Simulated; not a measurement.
# Interface layers in Ti/LiH/Ti, part 3 of 6

The clean Ti/LiH/Ti junction against two with a changed interface. Both electrodes are Ti hcp(0001); the barrier is LiH rock salt(111) (Li and Li faces). In the first transport cell, after relaxation, the nearest pair of electrode and barrier is Ti–Li at 3.14 Å, at a slant, at the lower face and Ti–Li at 3.15 Å, at a slant, at the upper one. Added layers are forced onto the same net, whatever their own spacing. All share a net of side 2.883 Å, which strains the lower electrode by -1.6 % and the barrier by +1.7 %, against typed lattice constants near PBE's. The first steps treat the bulk electrodes alone.

PBE DFT, plane waves, PAW files (the session's first sound run).

So far. Step 3 (Relaxation, 17 atoms): The largest force component on a free atom ends at 0.035 eV/Å. At one or more of this run's solves the program warned of density in the dipole ramp over its bound, where dipole, forces and levels can be off.

## Step 4: The open system: T(E), inserted clean, atomic planes in the barrier 9

This step: PBE DFT, plane waves, PAW files; ballistic transmission by layer matching between semi-infinite leads.

System of this step: Ti/LiH/Ti. The cell holds 31 atoms: 22 Ti, 5 Li and 4 H. Cell: a = 2.883 Å, b = 2.883 Å, c = 75.683 Å, α = 90.0°, β = 90.0°, γ = 120.0°. Regions: left electrode, 11 atoms (11 Ti); barrier, 9 atoms (5 Li and 4 H); right electrode, 11 atoms (11 Ti). Vacuum lies along c.

The relaxed core is set between ideal electrode layers (this cell holds 9 atomic planes between the electrodes; where that differs from the relaxed slab, whole periods were copied in or cut out without a new relaxation), which the solver continues as semi-infinite leads. A wide energy window on a coarse mesh (18×18) shows where the Fermi level lies against the barrier's bands; the projected density of states shows how far the metals' states reach in.

input.yaml

```yaml
crystal:
  lattice:
    - [2.883, 0.0, 0.0]
    - [-1.4415, 2.4967512391, 0.0]
    - [0.0, 0.0, 75.6827233074]
  atoms:
    - { symbol: Ti, position: [0.0, 0.0, 0.0924913863] }
    - { symbol: Ti, position: [0.33333333, 0.66666667, 0.1237398751] }
    - { symbol: Ti, position: [0.0, 0.0, 0.1549883638] }
    - { symbol: Ti, position: [0.33333333, 0.66666667, 0.1862368525] }
    - { symbol: Ti, position: [0.0, 0.0, 0.2174853412] }
    - { symbol: Ti, position: [0.33333333, 0.66666667, 0.24873383] }
    - { symbol: Ti, position: [0.0, 0.0, 0.2799823187] }
    - { symbol: Ti, position: [0.33333333, 0.66666667, 0.3112308074] }
    - { symbol: Ti, position: [0.0, 0.0, 0.3424792961] }
    - { symbol: Ti, position: [0.33333333, 0.66666667, 0.3737277849] }
    - { symbol: Ti, position: [0.0, 0.0, 0.4036660485] }
    - { symbol: Li, position: [0.33333333, 0.66666667, 0.4387879762] }
    - { symbol: H, position: [0.66666667, 0.33333333, 0.4542622627] }
    - { symbol: Li, position: [0.0, 0.0, 0.4696631741] }
    - { symbol: H, position: [0.33333333, 0.66666667, 0.484866046] }
    - { symbol: Li, position: [0.66666667, 0.33333333, 0.4998859262] }
    - { symbol: H, position: [0.0, 0.0, 0.5151420721] }
    - { symbol: Li, position: [0.33333333, 0.66666667, 0.5301152424] }
    - { symbol: H, position: [0.66666667, 0.33333333, 0.5457395797] }
    - { symbol: Li, position: [0.0, 0.0, 0.5609723906] }
    - { symbol: Ti, position: [0.33333333, 0.66666667, 0.5963814969] }
    - { symbol: Ti, position: [0.66666667, 0.33333333, 0.6262722151] }
    - { symbol: Ti, position: [0.33333333, 0.66666667, 0.6575207039] }
    - { symbol: Ti, position: [0.66666667, 0.33333333, 0.6887691926] }
    - { symbol: Ti, position: [0.33333333, 0.66666667, 0.7200176813] }
    - { symbol: Ti, position: [0.66666667, 0.33333333, 0.75126617] }
    - { symbol: Ti, position: [0.33333333, 0.66666667, 0.7825146588] }
    - { symbol: Ti, position: [0.66666667, 0.33333333, 0.8137631475] }
    - { symbol: Ti, position: [0.33333333, 0.66666667, 0.8450116362] }
    - { symbol: Ti, position: [0.66666667, 0.33333333, 0.8762601249] }
    - { symbol: Ti, position: [0.33333333, 0.66666667, 0.9075086137] }
kpoints:
  mp_grid: { grid: [12, 12, 1] }
scf:
  occupations: { method: fermi_dirac, width: 0.1 }
  max_iter: 150
hamiltonian:
  xc: pbe
output:
  transmission:
    kmesh: [18, 18]
    e_range: [-2.5, 2.5]
    de: 0.1
    leads: [[4, 6], [25, 27]]
  dos: { projected: true, e_range: [-6, 5], de: 0.05 }
  write_potential: true
  write_density: true
  volumetric_format: npy
```

Command:

```
$ dft run input.yaml --threads 4 --pin off --max-ram 10240MiB --backend cpu --events-out ev --progress --plain --runs-dir out
```

Numbers of over 12 decimals in the logs are rounded to 6 here.

The log of the run:

```text
[...]
Crystal: 31 atoms, lattice volume = 544.774 Å³
Basis set: ecut = 420 eV, 10621 PW (Γ)
Bands: 173, of which v1, the nominal top of the filled ones, is band 142 counted from 1 (141 counted from 0)
Symmetry: 6 space group operations
[...]
k-points: 19 of 144 (time reversal used)
[...]
SCF iter   1: F=—  HF=-56080.905352 eV  |F-HF|=—  |Δ(HF+E_count)|=         —  Δρ=1.37e-2  dr2=6.77e1  ethr=1.77e-3  ⟨swp⟩=10.6  Hψ=16168  notcnv=0
[...]
SCF iter   9: F=-56080.633096 eV  HF=-56080.633096 eV  |F-HF|=2.08e-8  |Δ(HF+E_count)|=   6.49e-8  Δρ=1.81e-6  dr2=3.89e-8  ethr=3.53e-11  ⟨swp⟩=14.8  Hψ=10917  notcnv=0
the search or the solves at the SCF's close seem to have found levels that the self-consistency loop had missed (the run counts 1). By its estimate they hold 1.11e-8 electrons. The energies and the density leave them out; if the run goes on with those levels, later outputs use occupations computed again with them
SCF 1 converged in 9 iterations: F = -56080.633096 eV  dr2 = 3.89e-8
[...]
transmission: 212 of 2072 steps passed
transmission: 420 of 2072 steps passed
[...]
transmission: 2072 of 2072 steps passed
WARN: The output density's exchange-correlation potential varies sharply where the density is thin. Do not read a vacuum level from v_tot or v_xc, or from such a field of the output density. On a cell that repeats whose density bears no net charge and no dipole along the vacuum's axis use v_es (v_loc + v_h of the components); under efield.dipole_correction with no amplitude use v_es + v_field, which holds any externa [...]
SCF converged after 9 iterations
Free energy (F): -56080.633096 eV
[...]
Internal energy: -56079.618942 eV  (E = F + TS)
E sigma→0 (E₀):  -56080.126019 eV
Entropy (-TS):   -1.014154 eV (-32.715 meV/atom)
Fermi energy:    9.148235 eV
[...]
--- Band table (eV; the first three rows and the last of 19) ---
  k-point 0: bands = [... 138 lower, 9.6979, 9.8171, 9.8172, 9.9054, 9.9054, 9.9054, 9.9056, 9.9069, ... 27 higher]
  k-point 1: bands = [... 138 lower, 9.6146, 9.6252, 9.6252, 9.6852, 9.6882, 9.7585, 9.7606, 9.8016, ... 27 higher]
  k-point 2: bands = [... 138 lower, 9.2569, 9.3166, 9.3198, 9.3994, 9.4016, 9.4791, 9.4800, 9.5393, ... 27 higher]
  k-point 18: bands = [... 138 lower, 8.4947, 8.9855, 8.9858, 9.0233, 9.0239, 9.0329, 9.0365, 9.1160, ... 27 higher]
--- Transmission ---
  basis      : 61 plane waves across, 56 finite elements along
  points     : 37, standing for a mesh of 18 x 18
  energies   : 51 from -2.500000 to 2.500000 eV about the Fermi level, 0.100000 eV apart; the leads are filled to 0.000000 eV, and channels, transmission and decay are at 0.000000 eV
  crystal 0  : Ti2, at the sites [4, 6], period 4.7299 Å, over 23.65 Å; its Hamiltonian steps by up to 50.3 meV: too much for a lead, lay more layers or, if its atoms are ordered, name the step of that order
    offset         : up to 0.0000 Å between an atom of the period and one for which it stands
    channels       : 6.666667e-1 a spin
    conductance    : none, the energies end too early or step too widely for 300 K: set another output.transmission.e_range or a lower de, or, where they end at an eighth of basis.ecutwfc, a higher one
    slowest decay  : 0.0459 /Å at (0.2222, 0.2222)
[...]
channels       : 6.666667e-1 a spin
[...]
slowest decay  : 0.0492 /Å at (0.2222, 0.2222)
  junction   : crystal 0 to crystal 1, 18.34 to 54.01 Å
    transmission   : 1.427681e-4 a spin
[...]
```

Elapsed: 3.3 min, on 4 threads of Arm Neoverse V1, shared host; peak memory 3.2 GiB.

Reading the cycles: dr2 is the Hartree energy of the density residual (eV), the measure of convergence; HF is the Harris–Foulkes estimate of the energy, which meets the free energy F at convergence.

This step gave:

```yaml
free_energy: -56080.6331 eV
fermi_energy: 9.148 eV
level_to_which_the_leads_are_filled: 0 eV from the Fermi level
transmission_at_the_fermi_level_a_spin_zone_mean: 1.43e-4
channels_of_the_lower_lead: 0.6667
channels_of_the_upper_lead: 0.6667
potential_step_in_the_lower_lead: 50.3 meV
potential_step_in_the_upper_lead: 20.9 meV
```

One spin. Transmission, zone mean against energy, zero at the Fermi level:

```csv
energy (eV),"transmission, zone mean"
-2.50,4.5e-4
-2.30,5.2e-4
-2.00,5.5e-4
-1.80,4.4e-4
-1.50,2.3e-4
-1.30,4.3e-4
-1.20,0.0342
-1.10,0.0133
-0.80,4.4e-4
-0.60,2.7e-4
-0.40,6.4e-5
-0.10,7.7e-5
0.00,1.4e-4
0.10,4.5e-4
0.40,4.1e-4
0.60,0.00521
0.80,0.0506
1.10,0.0654
1.30,0.184
1.40,0.274
1.50,0.272
1.80,0.0410
2.00,0.0243
2.30,0.138
2.50,0.0381
```

One spin. Open channels, zone mean against energy, zero at the Fermi level:

```csv
energy (eV),lower lead,upper lead
-2.50,0.796,0.796
-2.40,0.815,0.815
-2.20,0.806,0.806
-2.10,0.815,0.815
-2.00,0.741,0.741
-1.80,0.75,0.75
-1.70,0.676,0.75
-1.60,0.627,0.627
-1.40,0.571,0.571
-1.30,0.590,0.590
-1.10,0.892,0.892
-1.00,1.05,1.05
-0.90,1.21,1.21
-0.70,1.38,1.38
-0.60,1.25,1.27
-0.50,1.06,1.06
-0.30,0.574,0.574
-0.20,0.556,0.556
-0.10,0.630,0.630
0.00,0.667,0.667
0.10,0.778,0.778
0.20,1.04,1.07
0.30,1.27,1.27
0.50,1.32,1.32
0.60,1.31,1.31
0.70,1.33,1.31
0.90,0.988,1.06
1.00,0.802,0.802
1.10,1.08,1.01
1.30,1.24,1.24
1.40,1.25,1.25
1.60,1.03,1.03
1.70,1.13,1.13
1.80,1.13,1.13
2.00,1.17,1.17
2.10,1.11,1.11
2.20,1.11,1.11
2.40,1.04,1.04
2.50,1.04,1.04
```

Transmission over k1 and k2. At 0.0000 eV from the Fermi level.

Ten even steps from '_' (0.00 × 1e-3) to '@' (1.43 × 1e-3):
```
________________________%%@@__@@%%__
________________________%%::====::%%
__________________________@@==__==@@
______________________________====__
____________..__..____________@@::@@
__________..________..__________%%%%
____________________________________
__________..____________..__________
____________________________________
____________..____________..________
____________________________________
__%%%%__________..________..________
__@@::@@____________..__..__________
____====____________________________
__@@==__==@@________________________
__%%::====::%%______________________
____%%@@__@@%%______________________
____________________________________
```
Columns: k1 (b1) from -0.5 to 0.444; rows upwards: k2 (b2) from -0.5 to 0.444.

Open channels of the lower lead over k1 and k2. At 0.0000 eV from the Fermi level.

Ten even steps from '_' (0.00) to '@' (2.00):
```
________________________@@@@@@@@@@__
________________________@@@@@@@@@@@@
__________________________@@@@@@@@@@
@@________________________@@@@@@@@@@
@@__________@@@@@@__________@@@@@@@@
__________@@++++++++@@__________@@@@
__________@@++@@@@@@++@@____________
__________@@++@@@@@@@@++@@__________
____________++@@@@@@@@@@++__________
____________@@++@@@@@@@@++@@________
______________@@++@@@@@@++@@________
__@@@@__________@@++++++++@@________
@@@@@@@@@@__________@@@@@@__________
@@@@@@@@@@@@________________________
__@@@@@@@@@@________________________
__@@@@@@@@@@@@______________________
____@@@@@@@@@@______________________
________@@@@______________@@@@______
```
Columns: k1 (b1) from -0.5 to 0.444; rows upwards: k2 (b2) from -0.5 to 0.444.

Projected DOS an atom over height of the atomic layer and energy from the Fermi level. Layers: Ti Ti Ti Ti Ti Ti Ti Ti Ti Ti Ti Li H Li H Li H Li H Li Ti Ti Ti Ti Ti Ti Ti Ti Ti Ti Ti; projections on atoms miss part of the total, and the computed bands can run out at the top of the range; a column is the mean of 2 neighbouring layers, the last of those left over.

Values in states/eV, 22 rows by 16 columns, each cell a mean:
```
1.79 0.89 0.77 0.79 0.88 0.83 0.01 0.00 0.00 0.06 1.27 0.86 0.78 0.82 1.02 2.47
1.32 0.83 0.81 0.84 1.04 0.87 0.02 0.00 0.01 0.07 1.27 0.96 0.81 0.78 0.85 1.85
1.45 1.74 1.77 1.72 1.42 0.59 0.01 0.00 0.00 0.03 1.09 1.68 1.77 1.78 1.63 1.36
1.88 1.74 1.64 1.67 1.37 0.65 0.01 0.00 0.00 0.03 1.22 1.63 1.61 1.68 1.81 1.91
1.29 1.08 1.15 1.16 1.65 1.70 0.08 0.01 0.03 0.27 2.46 1.20 1.20 1.10 1.13 1.41
0.81 0.93 0.98 0.94 0.87 0.45 0.01 0.00 0.01 0.05 0.92 0.92 0.96 0.98 0.85 0.80
1.17 1.42 1.38 1.41 1.25 0.44 0.01 0.00 0.00 0.02 1.03 1.37 1.38 1.41 1.37 0.98
1.21 1.18 1.22 1.21 1.28 0.56 0.01 0.00 0.00 0.03 1.23 1.20 1.22 1.21 1.25 1.08
0.92 0.98 0.98 0.97 1.07 0.42 0.01 0.00 0.00 0.03 0.98 0.96 0.98 0.97 1.06 0.71
0.70 0.95 0.90 0.91 0.94 0.30 0.01 0.00 0.00 0.02 0.77 0.93 0.90 0.92 0.91 0.54
0.46 0.59 0.61 0.60 0.58 0.22 0.04 0.07 0.06 0.04 0.49 0.60 0.61 0.61 0.55 0.40
0.33 0.37 0.37 0.38 0.36 0.19 0.24 0.47 0.43 0.19 0.36 0.36 0.37 0.38 0.35 0.31
0.26 0.30 0.29 0.30 0.28 0.16 0.18 0.17 0.18 0.21 0.28 0.29 0.29 0.30 0.28 0.26
0.22 0.25 0.25 0.24 0.23 0.15 0.33 0.22 0.23 0.32 0.23 0.25 0.25 0.24 0.24 0.21
0.18 0.20 0.20 0.20 0.20 0.13 0.28 0.21 0.22 0.30 0.19 0.20 0.20 0.20 0.20 0.17
0.16 0.18 0.18 0.18 0.17 0.13 0.28 0.24 0.23 0.30 0.17 0.18 0.18 0.18 0.18 0.15
0.13 0.14 0.14 0.14 0.14 0.11 0.33 0.29 0.27 0.35 0.14 0.14 0.14 0.14 0.15 0.10
0.12 0.13 0.13 0.13 0.13 0.10 0.28 0.32 0.32 0.30 0.12 0.13 0.13 0.13 0.13 0.09
0.09 0.10 0.11 0.11 0.11 0.09 0.25 0.30 0.30 0.26 0.10 0.10 0.11 0.11 0.11 0.06
0.06 0.09 0.09 0.08 0.09 0.07 0.21 0.22 0.22 0.21 0.07 0.08 0.09 0.08 0.09 0.03
0.04 0.07 0.07 0.07 0.07 0.06 0.19 0.18 0.18 0.18 0.05 0.07 0.07 0.07 0.07 0.02
0.02 0.05 0.05 0.05 0.04 0.05 0.18 0.17 0.17 0.17 0.02 0.05 0.05 0.05 0.04 0.01
```
Columns: height of the atomic layer (Å) from 8.18 to 68.7 (not evenly spaced); rows upwards: energy from the Fermi level (eV) from -6 to 0.1.

At the Fermi level the transmission is 1.4e-4, as a zone mean for one spin on this coarse mesh. At the Fermi level the layers of this cell's barrier hold from 0.0027 to 0.11 states an eV and atom. In the worse lead the potential repeats within 50 meV, which the program flags as too much for a lead, so G carries that doubt.

(Continued in part 4 of 6.)

[Logs are printed without paths, hosts, clocks, repeated set-up lines and the standing remarks that a program may print on its own settings, such as how far it seeks lower states.]

[Hosts, paths, dates, database ids (printed as entryN), source tags and the programs' standing remarks are cut or masked in the printed files.]
